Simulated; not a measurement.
## The Zr2CF2 MXene bilayer (AA) under a gate

How does the Zr2CF2 MXene bilayer (AA) take up charge from its gate?

Method: plane-wave DFT, PBE-D3(BJ), built-in PAW.

**1. Starting point**

The cell holds 10 atoms: 4 F, 4 Zr and 2 C. Cell: a = 3.289 Å, b = 3.289 Å, c = 54.781 Å, α = 90.0°, β = 90.0°, γ = 120.0°. Regions: layer 1: Zr2CF2 MXene, 5 atoms (2 F, 2 Zr and 1 C); layer 2: Zr2CF2 MXene, 5 atoms (2 F, 2 Zr and 1 C). Vacuum lies along c.

**2. Relaxing the slab**

The starting cell is a guess, so the in-plane lattice and the atoms are relaxed first, with the slab cut off from its images along the normal.

Input file input.yaml:

```yaml
crystal:
  lattice:
    - [3.289, 0.0, 0.0]
    - [-1.6445, 2.848357553, 0.0]
    - [0.0, 0.0, 54.7813648066]
  atoms:
    - { symbol: F, position: [0.3333333333, 0.6666666667, 0.3915565097] }
    - { symbol: Zr, position: [0.6666666667, 0.3333333333, 0.4097668889] }
    - { symbol: C, position: [0.0, 0.0, 0.4334565465] }
    - { symbol: Zr, position: [0.3333333333, 0.6666666667, 0.4571462041] }
    - { symbol: F, position: [0.6666666667, 0.3333333333, 0.4753565833] }
    - { symbol: F, position: [0.3333333333, 0.6666666667, 0.5246434167] }
    - { symbol: Zr, position: [0.6666666667, 0.3333333333, 0.5428537959] }
    - { symbol: C, position: [0.0, 0.0, 0.5665434535] }
    - { symbol: Zr, position: [0.3333333333, 0.6666666667, 0.5902331111] }
    - { symbol: F, position: [0.6666666667, 0.3333333333, 0.6084434903] }
  periodic: [true, true, false]
kpoints:
  mp_grid: { grid: [12, 12, 1] }
hamiltonian:
  xc: pbe
  dispersion: d3bj
scf:
  occupations: { method: fermi_dirac, width: 0.05 }
  convergence: { dr2_threshold: 1.0e-09 }
relax:
  f_tol: 0.004
  max_steps: 90
  cell: {}
output:
  write_potential: true
  write_density: true
  volumetric_format: npy
```

Started as:

```console
$ dft run input.yaml --threads 4 --pin off --max-ram 12288MiB --backend cpu --events-out ev --progress --plain --runs-dir out
```

Numbers of over 12 decimals in the logs are rounded to 6 here.

Output:

```text
Warning: relax.cell: scf.convergence.dr2_threshold = 1e-9 eV is looser than the 2.08858034416e-10 eV advised for a relaxation that steers and ends on the stress (1e-10 eV for each atom of the cell: 10, times the square of relax.cell.stress_2d_tol = 0.05 N/m over 21.9 Å (the atoms' height at the walk's start and 5 Å past either face), 2.285e-2 GPa, over a crystal's default 0.05). What an SCF threshold leaves in a stress goes as its square root, and in the free energy as the threshold itself, and one threshold admits the most on a small cell: [figures from the program's tests cut] Set scf.convergence.dr2_threshold to 2.08858034416e-10 eV or tighter. [rest of the remark cut]
Engine: dft, aarch64-unknown-linux-gnu
Pseudopotentials: kind: paw
Pseudopotential: F, paw, valence charge 7, recommended cutoff 420 eV (normal), F.paw
Pseudopotential: Zr, paw, valence charge 12, recommended cutoff 420 eV (normal), Zr.paw
Pseudopotential: C, paw, valence charge 4, recommended cutoff 420 eV (normal), C.paw
Functional definition: PBE
  parameter kappa = 0.804
  parameter beta = 0.066725
  exchange = pbe_x(kappa = kappa, mu = beta*pi^2/3)
  correlation = pbe_c(beta = beta)
Crystal: 10 atoms, lattice volume = 513.205 Å³
Basis set: ecut = 420 eV, 10215 PW (Γ), exchange–correlation on 48×48×750 points (8 copies of the dense FFT grid, shifted against one another)
Bands: 52, of which v1, the nominal top of the filled ones, is band 42 counted from 1 (41 counted from 0)
Symmetry: 12 space group operations
Space group: P-3m1 (ITA 164), of the structure as read, at distance tolerance 8.0e-5 Å
k-points: 19 of 144
Non-local potential: F, projectors of the file, l = 0: 2, l = 1: 2, l = 2: 1
Non-local potential: Zr, projectors of the file, l = 0: 3, l = 1: 2, l = 2: 2, l = 3: 2
Non-local potential: C, projectors of the file, l = 0: 2, l = 1: 2, l = 2: 1
PAW form: soft (Blöchl's): semilocal exchange-correlation on the pseudo side does not see the compensation charge
PAW one-centre angular grid: F, 110 points (default); XC on 64 Gauss nodes
PAW one-centre angular grid: Zr, 590 points (default); XC on 64 Gauss nodes
PAW one-centre angular grid: C, 110 points (default); XC on 64 Gauss nodes
Initial density: superposition of atomic densities (neutral atoms: chi_scale 0, normalization atom), corrected by the library's trained network
Initial wavefunctions: pseudopotential atomic-orbital guess
Functional: x = pbe(κ = 0.804, μ = 0.219515), c = pbe(β = 0.066725)
SCF iter   1: F=—  HF=-20482.139913 eV  |F-HF|=—  |Δ(HF+E_count)|=         —  Δρ=3.79e-3  dr2=4.43e-1  ethr=1.77e-3  ⟨swp⟩=14.9  Hψ=6614  notcnv=0
preconditioner: auto → LDOS  [metal: Δε(μ)=0.090 eV  Ē_g=8.922 eV  σ=0.050 eV  W_gap=0.42  n_scr=34 (ndim 8)  ℏωp=10.9 eV  f_vac=0.733  D(μ)=2.41/eV (n_scr^D=16)  β→1.0]
SCF iter   2: F=—  HF=-20482.122182 eV  |F-HF|=—  |Δ(HF+E_count)|=   1.77e-2  Δρ=3.53e-3  dr2=2.13e-1  ethr=5.27e-4  ⟨swp⟩=6.4  Hψ=2477  notcnv=0  defer=34
SCF iter   3: F=—  HF=-20482.094256 eV  |F-HF|=—  |Δ(HF+E_count)|=   2.79e-2  Δρ=5.91e-4  dr2=3.51e-3  ethr=2.54e-4  ⟨swp⟩=4.7  Hψ=1928  notcnv=0  defer=38
SCF iter   4: F=—  HF=-20482.095647 eV  |F-HF|=—  |Δ(HF+E_count)|=   1.39e-3  Δρ=4.23e-4  dr2=8.55e-4  ethr=4.18e-6  ⟨swp⟩=3.6  Hψ=2278  notcnv=0  defer=41
SCF iter   5: F=—  HF=-20482.095407 eV  |F-HF|=—  |Δ(HF+E_count)|=   2.40e-4  Δρ=1.12e-4  dr2=5.74e-5  ethr=1.02e-6  ⟨swp⟩=3.5  Hψ=1944  notcnv=0  defer=40
SCF iter   6: F=—  HF=-20482.095462 eV  |F-HF|=—  |Δ(HF+E_count)|=   5.56e-5  Δρ=1.01e-4  dr2=8.91e-5  ethr=6.83e-8  ⟨swp⟩=2.9  Hψ=2181  notcnv=0  defer=32
SCF iter   7: F=—  HF=-20482.095444 eV  |F-HF|=—  |Δ(HF+E_count)|=   1.80e-5  Δρ=3.15e-5  dr2=4.38e-6  ethr=6.83e-8  ⟨swp⟩=3.1  Hψ=1845  notcnv=0  defer=33
SCF iter   8: F=—  HF=-20482.095069 eV  |F-HF|=—  |Δ(HF+E_count)|=   3.75e-4  Δρ=1.00e-5  dr2=4.01e-7  ethr=5.21e-9  ⟨swp⟩=3.1  Hψ=2174  notcnv=0  defer=32
SCF iter   9: F=—  HF=-20482.095069 eV  |F-HF|=—  |Δ(HF+E_count)|=   8.85e-8  Δρ=2.49e-6  dr2=2.08e-8  ethr=4.77e-10  ⟨swp⟩=3.3  Hψ=2201  notcnv=0  defer=32
SCF iter  10: F=-20482.095069 eV  HF=-20482.095069 eV  |F-HF|=1.46e-11  |Δ(HF+E_count)|=   7.53e-9  Δρ=4.40e-7  dr2=8.48e-10  ethr=1.19e-12  ⟨swp⟩=10.9  Hψ=9278  notcnv=0
SCF 1 converged in 10 iterations: F = -20482.095069 eV  dr2 = 8.48e-10
  greatest PAW one-centre occupation: 0.996 electrons in one spin orbital (limit 2), on the Zr atom at site 8 (counted from 0), in its partial waves of l = 0
relax step   1: F+E_penalty+E_count = -20482.09506925 eV  Δ(F+E_penalty+E_count) = +0.000e0 eV  max|allowed force component| = 4.233e0 eV/Å  Δτ_max = 0.0000 Å  P = +17.682 N/m  Ω = 513.205 Å³  fix = [c, alpha, beta]  reactions: c +0.000 N/m  (10 SCF iters, accepted)
Crystal: 10 atoms, lattice volume = 511.699 Å³
Basis set: ecut = 420 eV, 10203 PW (Γ), exchange–correlation on 48×48×750 points (8 copies of the dense FFT grid, shifted against one another)
Initial density: handed on by an earlier stage of this run
Initial wavefunctions: those handed on with the density
iter 1 solved again at ethr=1.61e-3 eV; its pass at ethr=3.10e-3 eV (dr2=1.35e0 eV) is discarded
SCF iter   1: F=—  HF=-20484.636214 eV  |F-HF|=—  |Δ(HF+E_count)|=         —  Δρ=1.27e-2  dr2=1.36e0  ethr=1.61e-3  ⟨swp⟩=2.3  Hψ=6458  notcnv=0  defer=1
preconditioner: auto → LDOS  [metal: Δε(μ)=0.037 eV  Ē_g=8.767 eV  σ=0.050 eV  W_gap=0.18  n_scr=34 (ndim 8)  ℏωp=10.9 eV  f_vac=0.740  D(μ)=2.72/eV (n_scr^D=16)  β→1.0]
SCF iter   2: F=—  HF=-20484.292486 eV  |F-HF|=—  |Δ(HF+E_count)|=   3.44e-1  Δρ=8.45e-3  dr2=4.30e-1  ethr=1.61e-3  ⟨swp⟩=5.5  Hψ=2856  notcnv=0  defer=15
SCF iter   3: F=—  HF=-20484.154134 eV  |F-HF|=—  |Δ(HF+E_count)|=   1.38e-1  Δρ=1.94e-3  dr2=2.37e-2  ethr=5.12e-4  ⟨swp⟩=4.3  Hψ=2189  notcnv=0  defer=47
SCF iter   4: F=—  HF=-20484.152193 eV  |F-HF|=—  |Δ(HF+E_count)|=   1.94e-3  Δρ=5.91e-4  dr2=1.46e-3  ethr=2.83e-5  ⟨swp⟩=3.1  Hψ=1969  notcnv=0  defer=48
SCF iter   5: F=—  HF=-20484.152401 eV  |F-HF|=—  |Δ(HF+E_count)|=   2.08e-4  Δρ=1.61e-4  dr2=1.12e-4  ethr=1.74e-6  ⟨swp⟩=3.4  Hψ=2073  notcnv=0  defer=48
SCF iter   6: F=—  HF=-20484.152464 eV  |F-HF|=—  |Δ(HF+E_count)|=   6.28e-5  Δρ=9.68e-5  dr2=2.87e-5  ethr=1.33e-7  ⟨swp⟩=3.8  Hψ=2280  notcnv=0  defer=48
SCF iter   7: F=—  HF=-20484.152442 eV  |F-HF|=—  |Δ(HF+E_count)|=   2.20e-5  Δρ=1.61e-5  dr2=8.22e-7  ethr=3.42e-8  ⟨swp⟩=3.1  Hψ=1851  notcnv=0  defer=48
SCF iter   8: F=—  HF=-20484.152051 eV  |F-HF|=—  |Δ(HF+E_count)|=   3.91e-4  Δρ=4.23e-6  dr2=5.84e-8  ethr=9.79e-10  ⟨swp⟩=3.7  Hψ=2481  notcnv=0  defer=48
[...]
SCF iter   7: F=—  HF=-20484.309044 eV  |F-HF|=—  |Δ(HF+E_count)|=   3.95e-4  Δρ=8.14e-6  dr2=2.00e-7  ethr=8.30e-9  ⟨swp⟩=3.2  Hψ=2126  notcnv=0  defer=61
SCF iter   8: F=—  HF=-20484.309045 eV  |F-HF|=—  |Δ(HF+E_count)|=   5.15e-7  Δρ=2.79e-6  dr2=3.42e-8  ethr=2.38e-10  ⟨swp⟩=3.7  Hψ=2487  notcnv=0  defer=61
SCF iter   9: F=—  HF=-20484.309045 eV  |F-HF|=—  |Δ(HF+E_count)|=   9.55e-8  Δρ=1.05e-6  dr2=3.72e-9  ethr=4.07e-11  ⟨swp⟩=2.9  Hψ=2011  notcnv=0  defer=61
SCF iter  10: F=-20484.309045 eV  HF=-20484.309045 eV  |F-HF|=5.12e-9  |Δ(HF+E_count)|=   3.48e-8  Δρ=2.50e-7  dr2=2.79e-10  ethr=1.19e-12  ⟨swp⟩=12.4  Hψ=8379  notcnv=0
SCF 3 converged in 10 iterations: F = -20484.309045 eV  dr2 = 2.79e-10
relax step   3: F+E_penalty+E_count = -20484.30904486 eV  Δ(F+E_penalty+E_count) = -1.570e-1 eV  max|allowed force component| = 4.596e-1 eV/Å  Δτ_max = 0.1949 Å  P = +3.592 N/m  Ω = 497.260 Å³  energy of the carried Pulay correction = +1.062e-2 eV  fix = [c, alpha, beta]  reactions: c +0.000 N/m  (10 SCF iters, accepted)
[...]
relax step   4: F+E_penalty+E_count = -20484.42655384 eV  Δ(F+E_penalty+E_count) = -1.175e-1 eV  max|allowed force component| = 1.524e-1 eV/Å  Δτ_max = 0.1379 Å  P = -0.931 N/m  Ω = 514.455 Å³  energy of the carried Pulay correction = -8.182e-4 eV  fix = [c, alpha, beta]  reactions: c -0.000 N/m  (10 SCF iters, accepted)
[...]
relax step   5: F+E_penalty+E_count = -20484.42975795 eV  Δ(F+E_penalty+E_count) = -3.204e-3 eV  max|allowed force component| = 2.441e-2 eV/Å  Δτ_max = 0.0100 Å  P = +0.216 N/m  Ω = 512.461 Å³  energy of the carried Pulay correction = +4.883e-4 eV  fix = [c, alpha, beta]  reactions: c +0.000 N/m  (8 SCF iters, accepted)
[...]
relax step   6: F+E_penalty+E_count = -20484.42962606 eV  Δ(F+E_penalty+E_count) = +1.319e-4 eV  max|allowed force component| = 3.342e-3 eV/Å  Δτ_max = 0.0031 Å  P = -0.021 N/m  Ω = 512.784 Å³  energy of the carried Pulay correction = +2.764e-4 eV  fix = [c, alpha, beta]  reactions: c -0.000 N/m  (7 SCF iters, accepted)
Initial wavefunctions: pseudopotential atomic-orbital guess (no wavefunctions were taken with the density)
iter 1 solved again at ethr=8.59e-8 eV; its pass at ethr=3.10e-3 eV (dr2=7.21e-5 eV) is discarded
SCF iter   1: F=—  HF=-20484.429828 eV  |F-HF|=—  |Δ(HF+E_count)|=         —  Δρ=4.04e-6  dr2=1.70e-8  ethr=8.59e-8  ⟨swp⟩=7.2  Hψ=10857  notcnv=0
eigensolver tolerance schedule: the retry pair's looser diagonalisation over-reported the residual by 4233.89 of it (diagonalisation noise at 0.13 of the residual, at the tolerance the schedule requests for it); recorded, not acted on — ethr = c·dr2/N_el stays at c = 1.0e-1
preconditioner: auto → LDOS  [metal: Δε(μ)=0.050 eV  Ē_g=8.338 eV  σ=0.050 eV  W_gap=0.24  n_scr=34 (ndim 8)  ℏωp=10.9 eV  f_vac=0.733  D(μ)=2.75/eV (n_scr^D=16)  β→1.0]
SCF iter   2: F=—  HF=-20484.429350 eV  |F-HF|=—  |Δ(HF+E_count)|=   4.78e-4  Δρ=3.39e-6  dr2=3.26e-8  ethr=2.03e-11  ⟨swp⟩=5.6  Hψ=3894  notcnv=0
SCF iter   3: F=-20484.429350 eV  HF=-20484.429350 eV  |F-HF|=6.55e-10  |Δ(HF+E_count)|=   5.02e-9  Δρ=3.53e-7  dr2=5.83e-10  ethr=1.19e-12  ⟨swp⟩=17.6  Hψ=10280  notcnv=0
SCF 7 converged in 3 iterations: F = -20484.429350 eV  dr2 = 5.83e-10
relax step   7: F+E_penalty+E_count = -20484.42935040 eV  Δ(F+E_penalty+E_count) = +2.757e-4 eV  max|allowed force component| = 3.366e-3 eV/Å  Δτ_max = 0.0000 Å  P = +0.011 N/m  Ω = 512.784 Å³  fix = [c, alpha, beta]  reactions: c +0.000 N/m  stress off target by 1.11e-2 N/m on what of the cell is left free  SCF on the basis re-selected at this cell (its energy is not comparable with the rows above)  (3 SCF iters)
basis re-selected at this cell: Δ(F+E_penalty+E_count) = +2.757e-4 eV, ΔP = +0.032 N/m vs the last step (what re-selecting the basis moved, of the pressure what is left beyond the Pulay correction that the steps carried, after the strain that the cell walked since its last selection, with what the two solves' SCF thresholds leave and, on support functions, any second-order correction that the steps lacked; it is no m [...]
WARN: The output density's exchange-correlation potential varies sharply where the density is thin. Do not read a vacuum level from v_tot or v_xc, or from such a field of the output density. On a cell that repeats whose density bears no net charge and no dipole along the vacuum's axis use v_es (v_loc + v_h of the components); under efield.dipole_correction with no amplitude use v_es + v_field, which holds any externa [...]
SCF converged after 3 iterations
Free energy (F): -20484.429350 eV
Harris-Foulkes:  -20484.429350 eV  (|F-HF|=6.55e-10)
Internal energy: -20484.406311 eV  (E = F + TS)
E sigma→0 (E₀):  -20484.417831 eV
Entropy (-TS):   -0.023040 eV (-2.304 meV/atom)
Fermi energy:    -3.990635 eV
--- Per-component energies (eV) ---
  E_band       = -1858.711352
  E_kinetic    = 2348.191937
  E_local      = -624725.262032  (includes V_loc(G=0)·N_el)
  E_nonlocal   = 661.996278
  E_hartree    = 310876.826174
  E_xc         = -1069.499118
  E_vxc        = -1302.031252  (∫ρ·V_xc dr)
  E_paw        = -12813.992293  (= ΣΔE_a)
  E_vpaw       = -595.275504  (= ΣTr[D̂ρ^β])
  E_aug_tail   = 0.008252  (compensation charges beyond the density's cutoff)
  E_ewald      = 304239.625651
  E_disp       = -2.301160  (pairwise vdW)
  E_smearing   = -0.023040  (= −TS)
  E_closure    = -0.000000  (closes the sum)
  Σ components = -20484.429350   (vs F -20484.429350, Δ=0.00e0)
--- Forces (eV/Å), atoms counted from 1 ---
  atom   1  F      0.00000000     0.00000000     0.00334220
  atom   2  Zr     0.00000000     0.00000000    -0.00144751
  atom   3  C      0.00000000     0.00000000    -0.00307802
  atom   4  Zr    -0.00000000    -0.00000000     0.00161046
  atom   5  F     -0.00000000    -0.00000000    -0.00336596
  atom   6  F     -0.00000000     0.00000000     0.00336596
  atom   7  Zr     0.00000000     0.00000000    -0.00161046
  atom   8  C      0.00000000    -0.00000000     0.00307802
  atom   9  Zr    -0.00000000    -0.00000000     0.00144751
  atom  10  F      0.00000000    -0.00000000    -0.00334220
  max |Σ_I F_I| component: 1.66e-17 eV/Å
--- 2D stress c σ (N/m, compression-positive) ---
        0.011093       0.000000      -0.000000
       -0.000000       0.011093       0.000000
       -0.000000       0.000000       0.000000
  P = ½ c Tr σ = 0.0111 N/m
--- Band table (eV; the first three rows and the last of 19) ---
  k-point 0: bands = [... 38 lower, -7.0602, -7.0602, -3.8238, -3.8238, -3.8104, -3.8104, -3.6116, -3.5129, ... 6 higher]
  k-point 1: bands = [... 38 lower, -7.0897, -7.0759, -4.0746, -4.0657, -3.6762, -3.6616, -3.5398, -3.4585, ... 6 higher]
  k-point 2: bands = [... 38 lower, -7.1148, -7.1020, -4.6353, -4.6176, -3.2949, -3.2534, -3.2526, -3.2378, ... 6 higher]
  k-point 18: bands = [... 38 lower, -7.3777, -7.3756, -3.5784, -3.5672, -2.8088, -2.8088, -2.7025, -2.7025, ... 6 higher]
  the weakly bound empty levels are not read free of the cell's end (no_gap_told)
--- Relaxed structure (6 steps of the walk, 6 accepted, 1 SCFs on fresh bases) ---
  F+E_penalty+E_count = -20484.42935040 eV   max|allowed force component| = 3.366e-3 eV/Å   (the final SCF, on the basis selected at the relaxed cell)
  cell:  # Å, volume = 512.7840 Å³
    - [3.287649, 0, 0]
    - [-1.643825, 2.847188, 0]
    - [0, 0, 54.7813648066]
  atoms:
    - { symbol: F, position: [0.333333, 0.666667, 0.388130] }
    - { symbol: Zr, position: [0.666667, 0.333333, 0.412484] }
    - { symbol: C, position: [9.204518180976955e-19, 0, 0.434950] }
    - { symbol: Zr, position: [0.333333, 0.666667, 0.457399] }
    - { symbol: F, position: [0.666667, 0.333333, 0.481390] }
    - { symbol: F, position: [0.333333, 0.666667, 0.518610] }
    - { symbol: Zr, position: [0.666667, 0.333333, 0.542601] }
    - { symbol: C, position: [-9.204518180976951e-19, 0, 0.565050] }
    - { symbol: Zr, position: [0.333333, 0.666667, 0.587516] }
    - { symbol: F, position: [0.666667, 0.333333, 0.611870] }
```

Run time: 64 s. Hardware: 4 threads of Arm Neoverse V1, shared host; peak memory 1.3 GiB.

The steps of the relaxation:

| step | energy less that of the first step (eV) | largest force component (eV/Å) | volume (Å³) |
| --- | --- | --- | --- |
| 1 | 0.0000 | 4.2328 | 513.21 |
| 2 | -2.0570 | 1.6480 | 511.70 |
| 3 | -2.2140 | 0.4596 | 497.26 |
| 4 | -2.3315 | 0.1524 | 514.45 |
| 5 | -2.3347 | 0.0244 | 512.46 |
| 6 | -2.3346 | 0.0033 | 512.78 |
| 7* | -2.3343 | 0.0034 | 512.78 |

Relaxation steps marked * repeat the geometry before them on a plane-wave basis chosen anew for their cell, so energy and pressure can jump there.

The run keeps the 12 symmetry operations that it works with, so distortions that break them were not tested.

| cell as run | before | after | change |
| --- | --- | --- | --- |
| a (Å) | 3.289 | 3.288 | -0.0 % |
| b (Å) | 3.289 | 3.288 | -0.0 % |

The atoms that moved most (Å, along periodic axes as changes of fractional coordinates times the final cell, across vacuum about the mean position):

| atom | dx | dy | dz | length |
| --- | --- | --- | --- | --- |
| F6 | 0.000 | 0.000 | -0.331 | 0.331 |
| F5 | 0.000 | 0.000 | 0.331 | 0.331 |
| F10 | 0.000 | 0.000 | 0.188 | 0.188 |
| F1 | 0.000 | 0.000 | -0.188 | 0.188 |
| Zr2 | 0.000 | 0.000 | 0.149 | 0.149 |
| Zr9 | 0.000 | 0.000 | -0.149 | 0.149 |
| C8 | 0.000 | 0.000 | -0.082 | 0.082 |
| C3 | 0.000 | 0.000 | 0.082 | 0.082 |

Numbers from this step:

```
energy at zero smearing : -20484.4178 eV
```

The lattice constant a goes from 3.289 to 3.288 Å.

[end of part 1 of 3]

[Logs are printed without paths, hosts, clocks, repeated set-up lines and the standing remarks that a program may print on its own settings, such as how far it seeks lower states.]

[Hosts, paths, dates, database ids (printed as entryN), source tags and the programs' standing remarks are cut or masked in the printed files.]

[Maps of the electrostatic potential energy from the program leave out the sawtooth potential of an applied field or a dipole correction, so their vacuum need not be flat; planar profiles and work functions include it.]
